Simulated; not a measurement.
# 1T-ZrS2 bilayer (AB) in a perpendicular field

Aim: how the 1T-ZrS2 bilayer (AB) screens a field along its normal, and what the field does to its bands. A positive field points along +c.

Method: plane-wave DFT, PBE-D3(BJ), built-in PAW.

## (1) The starting structure

The cell holds 6 atoms: 4 S and 2 Zr. Its edges and angles: a = 3.680 Å, b = 3.680 Å, c = 49.602 Å, α = 90.0°, β = 90.0°, γ = 120.0°. Regions: layer 1: 1T-ZrS2, 3 atoms (2 S and 1 Zr); layer 2: 1T-ZrS2, 3 atoms (2 S and 1 Zr). Vacuum lies along c.

## (2) Relaxing the slab

The starting cell is a guess, so the in-plane lattice and the atoms are relaxed first, with the slab cut off from its images along the normal.

input.yaml

```yaml
crystal:
  lattice:
    - [3.68, 0.0, 0.0]
    - [-1.84, 3.1869734859, 0.0]
    - [0.0, 0.0, 49.6016082617]
  atoms:
    - { symbol: S, position: [0.6666666667, 0.3333333333, 0.4062368279] }
    - { symbol: Zr, position: [0.0, 0.0, 0.4379979365] }
    - { symbol: S, position: [0.3333333333, 0.6666666667, 0.4697590451] }
    - { symbol: S, position: [0.0, 0.0, 0.5302409549] }
    - { symbol: Zr, position: [0.3333333333, 0.6666666667, 0.5620020635] }
    - { symbol: S, position: [0.6666666667, 0.3333333333, 0.5937631721] }
  periodic: [true, true, false]
kpoints:
  mp_grid: { grid: [12, 12, 1] }
hamiltonian:
  xc: pbe
  dispersion: d3bj
scf:
  occupations: { method: fermi_dirac, width: 0.05 }
  convergence: { dr2_threshold: 1.0e-09 }
relax:
  f_tol: 0.004
  max_steps: 90
  cell: {}
output:
  write_potential: true
  write_density: true
  volumetric_format: npy
```

The run is started by

```console
$ dft run input.yaml --threads 4 --pin off --max-ram 8192MiB --backend cpu --events-out ev --progress --plain --runs-dir out
```

Numbers of over 12 decimals in the logs are rounded to 6 here.

The program printed:

```text
Warning: relax.cell: scf.convergence.dr2_threshold = 1e-9 eV is looser than the 1.61051307907e-10 eV advised for a relaxation that steers and ends on the stress (1e-10 eV for each atom of the cell: 6, times the square of relax.cell.stress_2d_tol = 0.05 N/m over 19.3 Å (the atoms' height at the walk's start and 5 Å past either face), 2.590e-2 GPa, over a crystal's default 0.05). What an SCF threshold leaves in a stress goes as its square root, and in the free energy as the threshold itself, and one threshold admits the most on a small cell: [figures from the program's tests cut] Set scf.convergence.dr2_threshold to 1.61051307907e-10 eV or tighter. [rest of the remark cut]
Engine: dft, x86_64-unknown-linux-gnu
Pseudopotentials: kind: paw
Pseudopotential: S, paw, valence charge 6, recommended cutoff 420 eV (normal), S.paw
Pseudopotential: Zr, paw, valence charge 12, recommended cutoff 420 eV (normal), Zr.paw
Functional definition: PBE
  parameter kappa = 0.804
  parameter beta = 0.066725
  exchange = pbe_x(kappa = kappa, mu = beta*pi^2/3)
  correlation = pbe_c(beta = beta)
Crystal: 6 atoms, lattice volume = 581.731 Å³
Basis set: ecut = 420 eV, 11349 PW (Γ), exchange–correlation on 50×50×720 points (8 copies of the dense FFT grid, shifted against one another)
Bands: 30, of which v1, the nominal top of the filled ones, is band 24 counted from 1 (23 counted from 0)
Symmetry: 12 space group operations
Space group: P-3m1 (ITA 164), of the structure as read, at distance tolerance 8.3e-5 Å
k-points: 19 of 144
Non-local potential: S, projectors of the file, l = 0: 2, l = 1: 2, l = 2: 2
Non-local potential: Zr, projectors of the file, l = 0: 3, l = 1: 2, l = 2: 2, l = 3: 2
PAW form: soft (Blöchl's): semilocal exchange-correlation on the pseudo side does not see the compensation charge
PAW one-centre angular grid: S, 110 points (default); XC on 64 Gauss nodes
PAW one-centre angular grid: Zr, 590 points (default); XC on 64 Gauss nodes
Initial density: superposition of atomic densities (neutral atoms: chi_scale 0, normalization atom), corrected by the library's trained network
Initial wavefunctions: pseudopotential atomic-orbital guess
Functional: x = pbe(κ = 0.804, μ = 0.219515), c = pbe(β = 0.066725)
SCF iter   1: F=—  HF=-11986.603840 eV  |F-HF|=—  |Δ(HF+E_count)|=         —  Δρ=6.00e-4  dr2=8.90e-3  ethr=1.77e-3  ⟨swp⟩=10.3  Hψ=3569  notcnv=0
preconditioner: auto → Resta (q_TF=auto, 1.800 Å⁻¹)  ε∞=2.6  [insulator: Δε(μ)=0.671 eV  Ē_g=6.883 eV  σ=0.050 eV  W_gap=1.00  n_scr=28 (ndim 8)  ℏωp=8.7 eV  f_vac=0.738  D(μ)=0.00/eV (n_scr^D=0)  ε∞_Penn≈2.6  vacuum switching on, ρ_ref=3.4e-3 e/Å³]
SCF iter   2: F=—  HF=-11986.603956 eV  |F-HF|=—  |Δ(HF+E_count)|=   1.16e-4  Δρ=5.04e-4  dr2=7.63e-3  ethr=1.85e-5  ⟨swp⟩=3.4  Hψ=1446  notcnv=0  defer=8
SCF iter   3: F=—  HF=-11986.603443 eV  |F-HF|=—  |Δ(HF+E_count)|=   5.13e-4  Δρ=2.34e-4  dr2=7.32e-4  ethr=1.59e-5  ⟨swp⟩=2.0  Hψ=711  notcnv=0  defer=8
SCF iter   4: F=—  HF=-11986.604115 eV  |F-HF|=—  |Δ(HF+E_count)|=   6.73e-4  Δρ=8.31e-5  dr2=1.01e-4  ethr=1.52e-6  ⟨swp⟩=3.1  Hψ=1076  notcnv=0  defer=8
SCF iter   5: F=—  HF=-11986.604277 eV  |F-HF|=—  |Δ(HF+E_count)|=   1.62e-4  Δρ=4.05e-5  dr2=2.46e-5  ethr=2.11e-7  ⟨swp⟩=3.1  Hψ=1113  notcnv=0  defer=8
SCF iter   6: F=—  HF=-11986.604332 eV  |F-HF|=—  |Δ(HF+E_count)|=   5.47e-5  Δρ=1.40e-5  dr2=1.77e-6  ethr=5.12e-8  ⟨swp⟩=3.0  Hψ=1029  notcnv=0  defer=8
SCF iter   7: F=—  HF=-11986.604392 eV  |F-HF|=—  |Δ(HF+E_count)|=   5.96e-5  Δρ=5.16e-6  dr2=1.72e-7  ethr=3.70e-9  ⟨swp⟩=2.8  Hψ=1111  notcnv=0  defer=8
SCF iter   8: F=—  HF=-11986.604392 eV  |F-HF|=—  |Δ(HF+E_count)|=   7.18e-7  Δρ=7.48e-7  dr2=3.71e-9  ethr=3.58e-10  ⟨swp⟩=3.3  Hψ=1152  notcnv=0  defer=8
SCF iter   9: F=-11986.604392 eV  HF=-11986.604392 eV  |F-HF|=4.06e-9  |Δ(HF+E_count)|=   1.39e-9  Δρ=2.79e-7  dr2=3.54e-10  ethr=2.08e-12  ⟨swp⟩=12.1  Hψ=4756  notcnv=0
SCF 1 converged in 9 iterations: F = -11986.604392 eV  dr2 = 3.54e-10
  greatest PAW one-centre occupation: 0.995 electrons in one spin orbital (limit 2), on the Zr atom at site 4 (counted from 0), in its partial waves of l = 0
relax step   1: F+E_penalty+E_count = -11986.60439233 eV  Δ(F+E_penalty+E_count) = +0.000e0 eV  max|allowed force component| = 1.369e0 eV/Å  Δτ_max = 0.0000 Å  P = -7.465 N/m  Ω = 581.731 Å³  fix = [c, alpha, beta]  reactions: c +0.000 N/m  (9 SCF iters, accepted)
Crystal: 6 atoms, lattice volume = 573.519 Å³
Basis set: ecut = 420 eV, 11013 PW (Γ), exchange–correlation on 50×50×720 points (8 copies of the dense FFT grid, shifted against one another)
Initial density: handed on by an earlier stage of this run
Initial wavefunctions: those handed on with the density
iter 1 solved again at ethr=1.33e-3 eV; its pass at ethr=3.10e-3 eV (dr2=6.40e-1 eV) is discarded
SCF iter   1: F=—  HF=-11986.999530 eV  |F-HF|=—  |Δ(HF+E_count)|=         —  Δρ=5.68e-3  dr2=7.28e-1  ethr=1.33e-3  ⟨swp⟩=1.9  Hψ=4261  notcnv=0
preconditioner: auto → Resta (q_TF=auto, 1.804 Å⁻¹)  ε∞=2.5  [insulator: Δε(μ)=1.152 eV  Ē_g=7.191 eV  σ=0.050 eV  W_gap=1.00  n_scr=28 (ndim 8)  ℏωp=8.8 eV  f_vac=0.746  D(μ)=0.00/eV (n_scr^D=0)  ε∞_Penn≈2.5  vacuum switching on, ρ_ref=3.7e-3 e/Å³]
SCF iter   2: F=—  HF=-11986.859324 eV  |F-HF|=—  |Δ(HF+E_count)|=   1.40e-1  Δρ=2.81e-3  dr2=8.70e-2  ethr=1.33e-3  ⟨swp⟩=3.3  Hψ=1104  notcnv=0
SCF iter   3: F=—  HF=-11986.839885 eV  |F-HF|=—  |Δ(HF+E_count)|=   1.94e-2  Δρ=1.02e-3  dr2=7.05e-3  ethr=1.81e-4  ⟨swp⟩=3.2  Hψ=1213  notcnv=0  defer=3
SCF iter   4: F=—  HF=-11986.838797 eV  |F-HF|=—  |Δ(HF+E_count)|=   1.09e-3  Δρ=3.32e-4  dr2=9.98e-4  ethr=1.47e-5  ⟨swp⟩=2.9  Hψ=1167  notcnv=0  defer=3
SCF iter   5: F=—  HF=-11986.838940 eV  |F-HF|=—  |Δ(HF+E_count)|=   1.43e-4  Δρ=2.02e-4  dr2=1.58e-3  ethr=2.08e-6  ⟨swp⟩=3.2  Hψ=1087  notcnv=0  defer=3
SCF iter   6: F=—  HF=-11986.838779 eV  |F-HF|=—  |Δ(HF+E_count)|=   1.61e-4  Δρ=5.25e-5  dr2=1.56e-5  ethr=2.08e-6  ⟨swp⟩=2.2  Hψ=745  notcnv=0  defer=3
SCF iter   7: F=—  HF=-11986.838740 eV  |F-HF|=—  |Δ(HF+E_count)|=   3.95e-5  Δρ=2.18e-5  dr2=4.28e-6  ethr=3.26e-8  ⟨swp⟩=3.1  Hψ=1279  notcnv=0  defer=3
SCF iter   8: F=—  HF=-11986.838797 eV  |F-HF|=—  |Δ(HF+E_count)|=   5.78e-5  Δρ=4.17e-6  dr2=1.13e-7  ethr=8.91e-9  ⟨swp⟩=3.4  Hψ=1175  notcnv=0  defer=3
SCF iter   9: F=—  HF=-11986.838797 eV  |F-HF|=—  |Δ(HF+E_count)|=   3.32e-8  Δρ=8.52e-7  dr2=5.85e-9  ethr=2.34e-10  ⟨swp⟩=3.3  Hψ=1269  notcnv=0  defer=3
[...]
SCF iter   5: F=—  HF=-11986.993809 eV  |F-HF|=—  |Δ(HF+E_count)|=   8.56e-4  Δρ=2.22e-4  dr2=1.63e-4  ethr=1.76e-5  ⟨swp⟩=2.9  Hψ=978  notcnv=0  defer=4
SCF iter   6: F=—  HF=-11986.993885 eV  |F-HF|=—  |Δ(HF+E_count)|=   7.60e-5  Δρ=5.84e-5  dr2=1.17e-5  ethr=3.40e-7  ⟨swp⟩=3.3  Hψ=1270  notcnv=0  defer=4
SCF iter   7: F=—  HF=-11986.994007 eV  |F-HF|=—  |Δ(HF+E_count)|=   1.22e-4  Δρ=9.03e-6  dr2=7.80e-7  ethr=2.44e-8  ⟨swp⟩=3.1  Hψ=1120  notcnv=0  defer=4
SCF iter   8: F=—  HF=-11986.994066 eV  |F-HF|=—  |Δ(HF+E_count)|=   5.92e-5  Δρ=2.58e-6  dr2=3.18e-8  ethr=1.62e-9  ⟨swp⟩=3.2  Hψ=1218  notcnv=0  defer=4
SCF iter   9: F=—  HF=-11986.994066 eV  |F-HF|=—  |Δ(HF+E_count)|=   5.24e-8  Δρ=5.09e-7  dr2=2.25e-9  ethr=6.63e-11  ⟨swp⟩=3.4  Hψ=1349  notcnv=0  defer=4
SCF iter  10: F=-11986.994066 eV  HF=-11986.994066 eV  |F-HF|=2.04e-10  |Δ(HF+E_count)|=   3.14e-9  Δρ=1.09e-7  dr2=8.81e-11  ethr=2.08e-12  ⟨swp⟩=11.3  Hψ=4470  notcnv=0
SCF 3 converged in 10 iterations: F = -11986.994066 eV  dr2 = 8.81e-11
relax step   3: F+E_penalty+E_count = -11986.99406604 eV  Δ(F+E_penalty+E_count) = -1.553e-1 eV  max|allowed force component| = 6.773e-2 eV/Å  Δτ_max = 0.1935 Å  P = -0.813 N/m  Ω = 573.778 Å³  energy of the carried Pulay correction = +1.595e-4 eV  fix = [c, alpha, beta]  reactions: c -0.000 N/m  (10 SCF iters, accepted)
[...]
relax step   4: F+E_penalty+E_count = -11986.99498685 eV  Δ(F+E_penalty+E_count) = -9.208e-4 eV  max|allowed force component| = 2.698e-2 eV/Å  Δτ_max = 0.0504 Å  P = -0.024 N/m  Ω = 571.187 Å³  energy of the carried Pulay correction = +2.120e-4 eV  fix = [c, alpha, beta]  reactions: c -0.000 N/m  (10 SCF iters, accepted)
[...]
relax step   5: F+E_penalty+E_count = -11986.99598503 eV  Δ(F+E_penalty+E_count) = -9.982e-4 eV  max|allowed force component| = 2.337e-2 eV/Å  Δτ_max = 0.0388 Å  P = +0.082 N/m  Ω = 570.824 Å³  energy of the carried Pulay correction = +2.193e-4 eV  fix = [c, alpha, beta]  reactions: c +0.000 N/m  (9 SCF iters, accepted)
[...]
relax step   6: F+E_penalty+E_count = -11986.99608191 eV  Δ(F+E_penalty+E_count) = -9.687e-5 eV  max|allowed force component| = 1.531e-3 eV/Å  Δτ_max = 0.0059 Å  P = -0.028 N/m  Ω = 570.925 Å³  energy of the carried Pulay correction = +2.173e-4 eV  fix = [c, alpha, beta]  reactions: c -0.000 N/m  (7 SCF iters, accepted)
Initial wavefunctions: pseudopotential atomic-orbital guess (no wavefunctions were taken with the density)
iter 1 solved again at ethr=6.85e-8 eV; its pass at ethr=3.10e-3 eV (dr2=3.29e-5 eV) is discarded
SCF iter   1: F=—  HF=-11986.995681 eV  |F-HF|=—  |Δ(HF+E_count)|=         —  Δρ=8.12e-6  dr2=4.82e-8  ethr=6.85e-8  ⟨swp⟩=6.4  Hψ=6575  notcnv=0
preconditioner: auto → Resta (q_TF=auto, 1.806 Å⁻¹)  ε∞=2.5  [insulator: Δε(μ)=0.932 eV  Ē_g=7.232 eV  σ=0.050 eV  W_gap=1.00  n_scr=28 (ndim 8)  ℏωp=8.8 eV  f_vac=0.747  D(μ)=0.00/eV (n_scr^D=0)  ε∞_Penn≈2.5  vacuum switching on, ρ_ref=3.8e-3 e/Å³]
SCF iter   2: F=—  HF=-11986.995838 eV  |F-HF|=—  |Δ(HF+E_count)|=   1.57e-4  Δρ=4.12e-6  dr2=1.78e-8  ethr=1.00e-10  ⟨swp⟩=4.4  Hψ=1802  notcnv=0
SCF iter   3: F=—  HF=-11986.995838 eV  |F-HF|=—  |Δ(HF+E_count)|=   3.08e-8  Δρ=1.64e-6  dr2=1.69e-8  ethr=3.72e-11  ⟨swp⟩=3.4  Hψ=1217  notcnv=0
SCF iter   4: F=—  HF=-11986.995838 eV  |F-HF|=—  |Δ(HF+E_count)|=   3.23e-9  Δρ=3.71e-7  dr2=1.75e-9  ethr=3.52e-11  ⟨swp⟩=2.4  Hψ=769  notcnv=0
SCF iter   5: F=-11986.995838 eV  HF=-11986.995838 eV  |F-HF|=9.28e-11  |Δ(HF+E_count)|=  1.40e-10  Δρ=1.46e-7  dr2=1.46e-10  ethr=2.08e-12  ⟨swp⟩=15.2  Hψ=4794  notcnv=0
SCF 7 converged in 5 iterations: F = -11986.995838 eV  dr2 = 1.46e-10
relax step   7: F+E_penalty+E_count = -11986.99583800 eV  Δ(F+E_penalty+E_count) = +2.439e-4 eV  max|allowed force component| = 1.553e-3 eV/Å  Δτ_max = 0.0000 Å  P = -0.027 N/m  Ω = 570.925 Å³  fix = [c, alpha, beta]  reactions: c -0.000 N/m  stress off target by 2.66e-2 N/m on what of the cell is left free  SCF on the basis re-selected at this cell (its energy is not comparable with the rows above)  (5 SCF iters)
basis re-selected at this cell: Δ(F+E_penalty+E_count) = +2.439e-4 eV, ΔP = +0.002 N/m vs the last step (what re-selecting the basis moved, of the pressure what is left beyond the Pulay correction that the steps carried, after the strain that the cell walked since its last selection, with what the two solves' SCF thresholds leave and, on support functions, any second-order correction that the steps lacked; it is no m [...]
WARN: The output density's exchange-correlation potential varies sharply where the density is thin. Do not read a vacuum level from v_tot or v_xc, or from such a field of the output density. On a cell that repeats whose density bears no net charge and no dipole along the vacuum's axis use v_es (v_loc + v_h of the components); under efield.dipole_correction with no amplitude use v_es + v_field, which holds any externa [...]
SCF converged after 5 iterations
Free energy (F): -11986.995838 eV
Harris-Foulkes:  -11986.995838 eV  (|F-HF|=9.28e-11)
Internal energy: -11986.995833 eV  (E = F + TS)
E sigma→0 (E₀):  -11986.995835 eV
Entropy (-TS):   -0.000005 eV (-0.001 meV/atom)
Fermi energy:    -5.930965 eV
--- Per-component energies (eV) ---
  E_band       = -970.947345
  E_kinetic    = 1094.106813
  E_local      = -161015.473280  (includes V_loc(G=0)·N_el)
  E_nonlocal   = 269.243149
  E_hartree    = 79796.902523
  E_xc         = -713.963923
  E_vxc        = -734.199423  (∫ρ·V_xc dr)
  E_paw        = -8307.694244  (= ΣΔE_a)
  E_vpaw       = -178.432080  (= ΣTr[D̂ρ^β])
  E_aug_tail   = 0.000054  (compensation charges beyond the density's cutoff)
  E_ewald      = 76891.653520
  E_disp       = -1.770446  (pairwise vdW)
  E_smearing   = -0.000005  (= −TS)
  E_closure    = -0.000000  (closes the sum)
  Σ components = -11986.995838   (vs F -11986.995838, Δ=0.00e0)
--- Forces (eV/Å), atoms counted from 1 ---
  atom   1  S     -0.00000000    -0.00000000     0.00056279
  atom   2  Zr    -0.00000000     0.00000000     0.00155328
  atom   3  S     -0.00000000     0.00000000    -0.00132991
  atom   4  S     -0.00000000    -0.00000000     0.00132991
  atom   5  Zr    -0.00000000    -0.00000000    -0.00155328
  atom   6  S     -0.00000000     0.00000000    -0.00056279
  max |Σ_I F_I| component: 7.46e-17 eV/Å
--- 2D stress c σ (N/m, compression-positive) ---
       -0.026574      -0.000000      -0.000000
       -0.000000      -0.026574      -0.000000
       -0.000000      -0.000000      -0.000000
  P = ½ c Tr σ = -0.0266 N/m
--- Band table (eV; the first three rows and the last of 19) ---
  k-point 0: bands = [... 20 lower, -6.4613, -6.4613, -6.3823, -6.3823, -4.7330, -4.7330, -4.7191, -4.7191, ... 2 higher]
  k-point 1: bands = [... 20 lower, -6.8520, -6.6695, -6.6525, -6.5841, -4.6779, -4.6364, -4.4925, -4.4583, ... 2 higher]
  k-point 2: bands = [... 20 lower, -7.0577, -7.0415, -6.9484, -6.5896, -4.7820, -4.6662, -4.0115, -3.9630, ... 2 higher]
  k-point 18: bands = [... 20 lower, -8.2608, -8.2436, -7.8054, -7.8054, -3.9700, -3.9700, -3.3143, -3.2278, ... 2 higher]
  the weakly bound empty levels are not read free of the cell's end (no_gap_told)
--- Relaxed structure (6 steps of the walk, 6 accepted, 1 SCFs on fresh bases) ---
  F+E_penalty+E_count = -11986.99583800 eV   max|allowed force component| = 1.553e-3 eV/Å   (the final SCF, on the basis selected at the relaxed cell)
  cell:  # Å, volume = 570.9250 Å³
    - [3.645662, 0.0, 0]
    - [-1.822831, 3.157236, 0]
    - [0, 0, 49.6016082617]
  atoms:
    - { symbol: S, position: [0.666667, 0.333333, 0.411191] }
    - { symbol: Zr, position: [0, 0, 0.440614] }
    - { symbol: S, position: [0.333333, 0.666667, 0.469958] }
    - { symbol: S, position: [0, 0, 0.530042] }
    - { symbol: Zr, position: [0.333333, 0.666667, 0.559386] }
    - { symbol: S, position: [0.666667, 0.333333, 0.588809] }
```

It took 2.1 min on 4 threads of Intel Xeon at 2.50GHz (Skylake/Cascade Lake), shared host; peak memory 1.2 GiB; 7.6 min of CPU time.

Step by step:

```tsv
step	energy less that of the first step (eV)	largest force component (eV/Å)	volume (Å³)
1	0.0000	1.3694	581.73
2	-0.2344	0.9742	573.52
3	-0.3897	0.0677	573.78
4	-0.3906	0.0270	571.19
5	-0.3916	0.0234	570.82
6	-0.3917	0.0015	570.93
7*	-0.3914	0.0016	570.93
```

Relaxation steps marked * repeat the geometry before them on a plane-wave basis chosen anew for their cell, so energy and pressure can jump there.

The run keeps the 12 symmetry operations that it works with, so distortions that break them were not tested.

```tsv
cell as run	before	after	change
a (Å)	3.680	3.646	-0.9 %
b (Å)	3.680	3.646	-0.9 %
```

The atoms that moved most (Å, along periodic axes as changes of fractional coordinates times the final cell, across vacuum about the mean position):

```tsv
atom	dx	dy	dz	length
S6	0.000	0.000	-0.246	0.246
S1	0.000	0.000	0.246	0.246
Zr2	0.000	0.000	0.130	0.130
Zr5	0.000	0.000	-0.130	0.130
S4	0.000	0.000	-0.010	0.010
S3	0.000	0.000	0.010	0.010
```

Final coordinates:

```xyz
6
Lattice="3.6457 0.0000 0.0000 -1.8228 3.1572 0.0000 0.0000 0.0000 49.6016" Properties=species:S:1:pos:R:3
S     1.8228    1.0524   20.3957
Zr    0.0000    0.0000   21.8552
S     0.0000    2.1048   23.3107
S     0.0000    0.0000   26.2910
Zr    0.0000    2.1048   27.7464
S     1.8228    1.0524   29.2059
```

The lattice constant a goes from 3.680 to 3.646 Å.

(Part 1 of 3 ends here.)

[Logs are printed without paths, hosts, clocks, repeated set-up lines and the standing remarks that a program may print on its own settings, such as how far it seeks lower states.]

[Hosts, paths, dates, database ids (printed as entryN), source tags and the programs' standing remarks are cut or masked in the printed files.]

[Maps of the electrostatic potential energy from the program leave out the sawtooth potential of an applied field or a dipole correction, so their vacuum need not be flat; planar profiles and work functions include it.]
